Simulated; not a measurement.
**ScCl3 monolayer in a perpendicular field**

What dipole does a perpendicular field induce in the ScCl3 monolayer, and does the gap follow? A positive field points along +c.

Program: an electronic-structure code. Level of theory: plane-wave DFT, PBE-D3(BJ), built-in PAW (set soft_1); PAW set soft_1. Results are calculated unless marked as measured.

Report form: the programs' logs are mostly left out.

**1. Starting point**

The cell holds 8 atoms: 6 Cl and 2 Sc. Cell: a = 6.703 Å, b = 6.702 Å, c = 37.156 Å, α = 90.0°, β = 90.0°, γ = 120.0°. Vacuum lies along c.

**2. Relaxation**

The starting cell is a guess, so the in-plane lattice and the atoms are relaxed first, with the slab cut off from its images along the normal.

File input.yaml:

```yaml
crystal:
  lattice:
    - [6.7025, 0.0, 0.0]
    - [-3.35125, 5.8045352689, 0.0]
    - [0.0, 0.0, 37.1563400016]
  atoms:
    - { symbol: Cl, position: [0.64, 0.0, 0.458871891] }
    - { symbol: Cl, position: [0.0, 0.64, 0.458871891] }
    - { symbol: Cl, position: [0.36, 0.36, 0.458871891] }
    - { symbol: Sc, position: [0.3333333333, 0.6666666667, 0.5] }
    - { symbol: Sc, position: [0.6666666667, 0.3333333333, 0.5] }
    - { symbol: Cl, position: [0.36, 0.0, 0.541128109] }
    - { symbol: Cl, position: [0.0, 0.36, 0.541128109] }
    - { symbol: Cl, position: [0.64, 0.64, 0.541128109] }
  periodic: [true, true, false]
kpoints:
  mp_grid: { grid: [6, 6, 1] }
hamiltonian:
  xc: pbe
  dispersion: d3bj
  pseudopotentials: { kind: paw, paw: { folder: soft_1 } }
scf:
  occupations: { method: fermi_dirac, width: 0.05 }
  convergence: { dr2_threshold: 1.0e-09 }
relax:
  f_tol: 0.004
  max_steps: 90
  cell: {}
output:
  write_potential: true
  write_density: true
  volumetric_format: npy
```

Launch:

```
> dft run input.yaml --threads 2 --pin off --max-ram 3072MiB --backend cpu --events-out ev --progress --plain --runs-dir out
```

The job ended after 56 s (2 threads of Intel Xeon 6975P-C (Granite Rapids), shared host; peak memory 1.5 GiB; 1.8 min of CPU time).

Step by step:

```csv
step,energy less that of the first step (eV),largest force component (eV/Å),volume (Å³)
1,0.0000,1.0248,1445.56
2,-0.6513,0.3841,1416.47
3,-0.7816,0.0396,1374.52
4,-0.8227,0.0501,1326.82
5,-0.8300,0.0185,1309.99
6,-0.8306,0.0010,1306.04
7*,-0.8302,0.0010,1306.04
```

Relaxation steps marked * repeat the geometry before them on a plane-wave basis chosen anew for their cell, so energy and pressure can jump there.

The run keeps the 12 symmetry operations that it works with, so distortions that break them were not tested.

```csv
cell as run,before,after,change
a (Å),6.703,6.371,-4.9 %
b (Å),6.702,6.371,-4.9 %
```

The atoms that moved most (Å, along periodic axes as changes of fractional coordinates times the final cell, across vacuum about the mean position):

```csv
atom,dx,dy,dz,length
Cl1,0.008,0.000,0.105,0.105
Cl2,-0.004,0.007,0.105,0.105
Cl3,-0.004,-0.007,0.105,0.105
Cl8,0.004,0.007,-0.105,0.105
Cl6,-0.008,0.000,-0.105,0.105
Cl7,0.004,-0.007,-0.105,0.105
```

Numbers from this step:

* gap on the k-mesh: 3.867 eV

The lattice constant a goes from 6.703 to 6.371 Å.

**3. Single point, field 0**

A sawtooth potential applies the field, turning back in the middle of the vacuum. With the dipole correction the typed value is the field outside the slab. The induced dipole is small, so the SCF threshold is tight.

The cell differs from the one that the last finished run ended in (c 37.156 → 20.846 Å).

File input.yaml:

```yaml
crystal:
  lattice:
    - [6.3708339344, 0.0, 0.0]
    - [-3.1854169672, 5.5173040305, 0.0]
    - [0.0, 0.0, 20.8464661858]
  atoms:
    - { symbol: Cl, position: [0.641179187, 0.0, 0.4317278487] }
    - { symbol: Cl, position: [0.0, 0.641179187, 0.4317278487] }
    - { symbol: Cl, position: [0.358820813, 0.358820813, 0.4317278487] }
    - { symbol: Sc, position: [0.3333333333, 0.6666666667, 0.5] }
    - { symbol: Sc, position: [0.6666666667, 0.3333333333, 0.5] }
    - { symbol: Cl, position: [0.358820813, 0.0, 0.5682721513] }
    - { symbol: Cl, position: [0.0, 0.358820813, 0.5682721513] }
    - { symbol: Cl, position: [0.641179187, 0.641179187, 0.5682721513] }
kpoints:
  mp_grid: { grid: [12, 12, 1] }
  band_path:
    path: [[0, 0, 0], [0.5, 0, 0], [0.33333333, 0.33333333, 0], [0, 0, 0]]
    npoints: 16
hamiltonian:
  xc: pbe
  dispersion: d3bj
  pseudopotentials: { kind: paw, paw: { folder: soft_1 } }
scf:
  occupations: { method: fermi_dirac, width: 0.02585 }
  convergence: { dr2_threshold: 1.0e-10 }
efield:
  axis: 3
  dipole_correction: true
  ramp_position: 0.97
  ramp_width: 0.06
  amplitude: 0
output:
  dos: { projected: true, e_range: [-6, 5] }
  write_potential: true
  write_density: true
  volumetric_format: npy
  elf: true
```

Elapsed: 26 s, on 2 threads; peak memory 1.3 GiB; 52 s of CPU time.

This step gave:

```yaml
dipole_along_the_normal: 6.74e-7 e·Å
gap_along_the_path: 3.867 eV
smallest_direct_gap_along_the_path: 3.867 eV
ionisation_energy_upper_face: 8.156 eV
electron_affinity_upper_face: 4.289 eV
gap_the_smaller_of_path_and_mesh: 3.867 eV
```

Running mean over a fixed 2.8 Å (it still follows the layers) of the planar mean; the ramp of the sawtooth is left out. Table of electron's electrostatic potential energy less the Fermi level by z:

```csv
z (Å),electron's electrostatic potential energy less the Fermi level (eV)
3.0,6.23
3.5,6.23
4.0,6.23
4.5,6.23
5.0,6.23
5.5,6.23
6.0,6.21
6.5,6.14
7.0,5.71
7.5,4.27
8.0,2.38
8.5,0.759
9.0,-0.957
9.5,-2.59
10.0,-3.27
10.5,-3.37
11.0,-3.17
11.5,-2.16
12.0,-0.394
12.5,1.22
13.0,2.95
13.5,4.81
14.0,5.93
14.5,6.18
15.0,6.22
15.5,6.23
16.0,6.23
16.5,6.23
17.0,6.23
17.5,6.23
```

The density of states has structure finer than the step of the table below, so its rows give means over 0.2 eV, whole bins alone (the curve runs from -6 to 3.51 eV). Peaks (eV: height): -4.59: 42.4, -3.96: 54.3, -3.63: 61.9, -2.20: 32.1, -2.06: 69.9, 2.44: 30.6, 2.71: 36.4.

Table of density of states by energy, zero at the Fermi level of the run, which the smearing sets inside the gap; means over each step:

```csv
energy (eV),density of states (states/eV a cell)
-4.8,0
-4.6,9.35
-4.4,3.35
-4.2,8.05
-4.0,21.3
-3.8,11.6
-3.6,20.9
-3.4,10.0
-3.2,4.93
-3.0,9.50
-2.8,10.1
-2.6,14.7
-2.4,15.6
-2.2,14.0
-2.0,20.3
-1.8,0
-1.6,0
-1.4,0
-1.2,0
-1.0,0
-0.8,0
-0.6,0
-0.4,0
-0.2,0
0.0,0
0.2,0
0.4,0
0.6,0
0.8,0
1.0,0
1.2,0
1.4,0
1.6,0
1.8,0
2.0,13.9
2.2,10.7
2.4,12.5
2.6,14.4
2.8,4.53
3.0,0
```

Projected DOS per atom over height of the atomic layer and energy from the Fermi level. Layers: Cl3 Sc2 Cl3 from below.

Ten even steps from '_' (0.0 states/eV) to '@' (6.2 states/eV), each cell a mean:
```
______
__--__
__@@__
__**__
______
______
______
______
______
______
______
______
::__::
==__==
--__--
..__..
--..--
--..--
..__..
______
______
______
```
Columns: height of the atomic layer (Å) from 9 to 11.8; rows upwards: energy from the Fermi level (eV) from -5.96 to 3.49.

Electronic bands along the path, in eV, zero at the Fermi level of the run, which the smearing sets inside the gap:

```csv
point,band 29,band 30,band 31,band 32,band 33,band 34,band 35,band 36
Γ,-2.09,-2.09,-1.93,-1.93,2.27,2.27,2.29,2.34
halfway,-2.38,-2.15,-2.05,-1.99,2.10,2.12,2.30,2.47
M,-2.31,-2.20,-2.05,-1.92,1.94,2.02,2.33,2.40
halfway,-2.26,-2.21,-2.06,-2.01,1.95,1.98,2.28,2.43
K,-2.33,-2.23,-2.08,-2.08,1.96,1.96,2.24,2.46
halfway,-2.22,-2.19,-2.05,-2.05,2.08,2.08,2.29,2.46
Γ,-2.09,-2.09,-1.93,-1.93,2.27,2.27,2.29,2.34
```

Electrostatic potential energy in the ca plane at fractional y = 0.333, with atoms of Cl and Sc within 0.2 Å of it. With pseudopotentials it is smooth inside the atoms' cores, unlike the true potential.

Ten even steps from '0' (-41 eV) to '9' (3 eV), each cell a mean:
```
99999999999999999999999998200059999999999999
99999999999999999999999888621379999999999999
99999999999999999999988767777899999999999999
99999999999999999999986323688999999999999999
99999999999999999999873000378999999999999999
99999999999999999999862000278999999999999999
99999999999999999999873000478999999999999999
99999999999999999999886424689999999999999999
99999999999999999997667777899999999999999999
99999999999999999961015888999999999999999999
99999999999999999840003899999999999999999999
99999999999999999940003899999999999999999999
99999999999999999973137999999999999999999999
99999999999999999998789999999999999999999999
99999999999999999999999999876799999999999999
99999999999999999999999998511279999999999999
99999999999999999999999998200049999999999999
```
Columns run along c (16.0 Å, from fractional 0.08 to 0.85 of the cell; values clipped at the 3rd and 97th percentile), rows up along a (6.4 Å). Atoms in or near the plane, at fractional coordinates: Cl at (0.43, 0.36), Sc at (0.50, 0.67), Cl at (0.57, 0.00).

Valence density in the ca plane at fractional y = 0.333, with atoms of Cl and Sc within 0.2 Å of it. It is the smooth field of the valence electrons, not physical close to the nuclei.

Values in e/Å³, 9 rows by 16 columns, each cell a mean:
```
0.0 0.0 0.0 0.0 0.0 0.0 0.0 0.0 0.1 0.9 1.4 0.3 0.0 0.0 0.0 0.0
0.0 0.0 0.0 0.0 0.0 0.0 0.0 0.1 0.4 0.5 0.4 0.1 0.0 0.0 0.0 0.0
0.0 0.0 0.0 0.0 0.0 0.0 0.0 0.1 4.1 2.7 0.1 0.0 0.0 0.0 0.0 0.0
0.0 0.0 0.0 0.0 0.0 0.0 0.0 0.1 3.0 1.9 0.1 0.0 0.0 0.0 0.0 0.0
0.0 0.0 0.0 0.0 0.0 0.0 0.2 0.8 0.4 0.1 0.1 0.0 0.0 0.0 0.0 0.0
0.0 0.0 0.0 0.0 0.0 0.0 0.6 1.4 0.6 0.0 0.0 0.0 0.0 0.0 0.0 0.0
0.0 0.0 0.0 0.0 0.0 0.0 0.4 1.3 0.4 0.0 0.0 0.0 0.0 0.0 0.0 0.0
0.0 0.0 0.0 0.0 0.0 0.0 0.1 0.2 0.1 0.2 0.4 0.1 0.0 0.0 0.0 0.0
0.0 0.0 0.0 0.0 0.0 0.0 0.0 0.0 0.1 0.8 1.4 0.3 0.0 0.0 0.0 0.0
```
Columns run along c (16.0 Å, from fractional 0.08 to 0.85 of the cell), rows up along a (6.4 Å). Atoms in or near the plane, at fractional coordinates: Cl at (0.43, 0.36), Sc at (0.50, 0.67), Cl at (0.57, 0.00).

ELF in the ca plane at fractional y = 0.333, with atoms of Cl and Sc within 0.2 Å of it. It is the smooth field of the valence electrons, not physical close to the nuclei.

Ten even steps from '0' (0.00) to '9' (0.89), each cell a mean:
```
00000000000000000000000048975899631000000000
00000000000000000000000026999998520000000000
00000000000000000000000012689875310000000000
00000000000000000000002565235532000000000000
00000000000000000000005647401100000000000000
00000000000000000000016515500000000000000000
00000000000000000001115757400000000000000000
00000000000000001246642454100000000000000000
00000000000000013689996200000000000000000000
00000000000000135899899720000000000000000000
00000000000000136998469840000000000000000000
00000000000000136998679840000000000000000000
00000000000000025899999720011100000000000000
00000000000000013578987301466542100000000000
00000000000000000234553115899986310000000000
00000000000000000000000038999998520000000000
00000000000000000000000148965899631000000000
```
Columns run along c (16.0 Å, from fractional 0.08 to 0.85 of the cell), rows up along a (6.4 Å). Atoms in or near the plane, at fractional coordinates: Cl at (0.43, 0.36), Sc at (0.50, 0.67), Cl at (0.57, 0.00).

The gap is 3.87 eV, with the valence edge 8.16 eV and the conduction edge 4.29 eV under the upper vacuum level.

**4. Single point, field 0.1 V/Å**

Changes to input.yaml since step 3:

```diff
@@ -29,7 +29,6 @@
   dipole_correction: true
-  ramp_position: 0.97
-  ramp_width: 0.06
-  amplitude: 0
+  ramp_position: 0.928
+  ramp_width: 0.1439
+  amplitude: 0.1
 output:
-  dos: { projected: true, e_range: [-6, 5] }
   write_potential: true
@@ -37,2 +36 @@
   volumetric_format: npy
-  elf: true
```

Wall time 26 s (2 threads); peak memory 1.1 GiB; 51 s of CPU time.

The dipole is 0.0774 e·Å, and the gap 3.866 eV.

**5. Single point, field -0.1 V/Å**

Changes to input.yaml since step 4:

```diff
@@ -31,3 +31,3 @@
   ramp_width: 0.1439
-  amplitude: 0.1
+  amplitude: -0.1
 output:
```

The job ended after 26 s (2 threads; peak memory 1.1 GiB).

The dipole is -0.0774 e·Å, and the gap 3.866 eV.

**6. Response, atoms held**

This step: plane-wave DFT, PBE-D3(BJ), built-in PAW (set soft_1); response to a field along the normal, atoms held; PAW set soft_1.

The dipoles give the slope, and the difference of two potentials shows where the field is screened.

This step gave:

- equivalent conductor thickness p/(ε₀AE): 3.985 Å
- distance between the outer atoms: 2.846 Å

Dipole of the cell against applied field:

```csv
applied field (V/Å),dipole of the cell (e·Å)
-0.1000,-0.0774
0.0000,6.7e-7
0.1000,0.0774
```

Local field over the applied field, running mean. From the potentials at -0.1 and 0.1 V/Å; running mean over 2.5 Å. Table of local field over applied field by z:

z (Å), local field over applied field and a bar from the least value:
```
      4.5      1.000 ##############################
      5.0      0.999 ##############################
      5.5      0.996 ##############################
      6.0      0.986 #############################
      6.5      0.956 ############################
      7.0      0.880 ##########################
      7.5      0.746 #####################
      8.0      0.582 ##############
      8.5      0.420 ########
      9.0      0.297 ####
      9.5      0.228 #
     10.0      0.203 
     10.5      0.198 
     11.0      0.208 
     11.5      0.243 ##
     12.0      0.329 #####
     12.5      0.467 ##########
     13.0      0.633 ################
     13.5      0.792 ######################
     14.0      0.910 ###########################
     14.5      0.969 #############################
     15.0      0.990 ##############################
     15.5      0.997 ##############################
     16.0      0.999 ##############################
     16.5      1.000 ##############################
```

Electrons, planar mean, per unit field. The induced electron density by z:

z (Å), induced electron density (e/Å³ per V/Å) and a bar from the least value:
```
     4.05    0.00000 ###############
     4.34    0.00000 ###############
     4.78    0.00000 ###############
     5.07    0.00000 ###############
     5.50    0.00001 ###############
     5.79    0.00003 ###############
     6.08    0.00006 ###############
     6.51    0.00019 ################
     6.80    0.00038 #################
     7.09    0.00074 ##################
     7.53    0.00178 ######################
     7.82    0.00282 ###########################
     8.25    0.00365 ##############################
     8.54    0.00260 ##########################
     8.83    0.00134 #####################
     9.27    0.00030 ################
     9.55   -0.00078 ############
     9.84   -0.00143 #########
    10.28   -0.00029 ##############
    10.57    0.00029 ################
    11.00    0.00143 #####################
    11.29    0.00078 ##################
    11.58   -0.00030 ##############
    12.02   -0.00134 #########
    12.31   -0.00260 ####
    12.59   -0.00365 
    13.03   -0.00282 ###
    13.32   -0.00178 ########
    13.75   -0.00074 ############
    14.04   -0.00038 #############
    14.33   -0.00019 ##############
    14.77   -0.00006 ###############
    15.06   -0.00003 ###############
    15.35   -0.00001 ###############
    15.78    0.00000 ###############
    16.07    0.00000 ###############
    16.50    0.00000 ###############
    16.79    0.00000 ###############
```

The smaller of the gaps on the path and on the k-mesh, counted as 0 under 0.03 eV; in a wide-gap layer a fall can come from a state in the tilted vacuum. The gap stays at 3.87 eV for applied field from -0.1 to 0.1 V/Å.

By hand: between -0.1 and 0.1 V/Å the dipole changes by 0.1548 e·Å, a slope of 0.7741 e·Å²/V. A perfect conductor of thickness t has p = ε₀AEt, so t = 180.95 × 0.7741 / 35.150 = 3.99 Å (e/ε₀ = 180.95 V·Å, A in Å²).

The induced dipole is that of a conductor 3.99 Å thick.

**7. Outcome**

| Quantity | Value |
| --- | --- |
| gap without field | 3.87 eV |
| ionisation energy, upper face | 8.16 eV |
| electron affinity, upper face | 4.29 eV |
| equivalent conductor thickness, atoms held | 3.99 Å |

In words: The induced dipole equals that of a perfect conductor 3.99 Å thick, while the outer atoms lie 2.85 Å apart; an out-of-plane ε follows only once a thickness t is chosen, by 1 − 1/ε = 3.99 Å / t. The gap stays within 0.01 eV of 3.87 eV over the fields run, up to 0.1 V/Å in size. Semilocal functionals give gaps that are too small, and excitons are not included.

[Logs are printed without paths, hosts, clocks, repeated set-up lines and the standing remarks that a program may print on its own settings, such as how far it seeks lower states.]

[Hosts, paths, dates, database ids (printed as entryN), source tags and the programs' standing remarks are cut or masked in the printed files.]

[Maps of the electrostatic potential energy from the program leave out the sawtooth potential of an applied field or a dipole correction, so their vacuum need not be flat; planar profiles and work functions include it.]
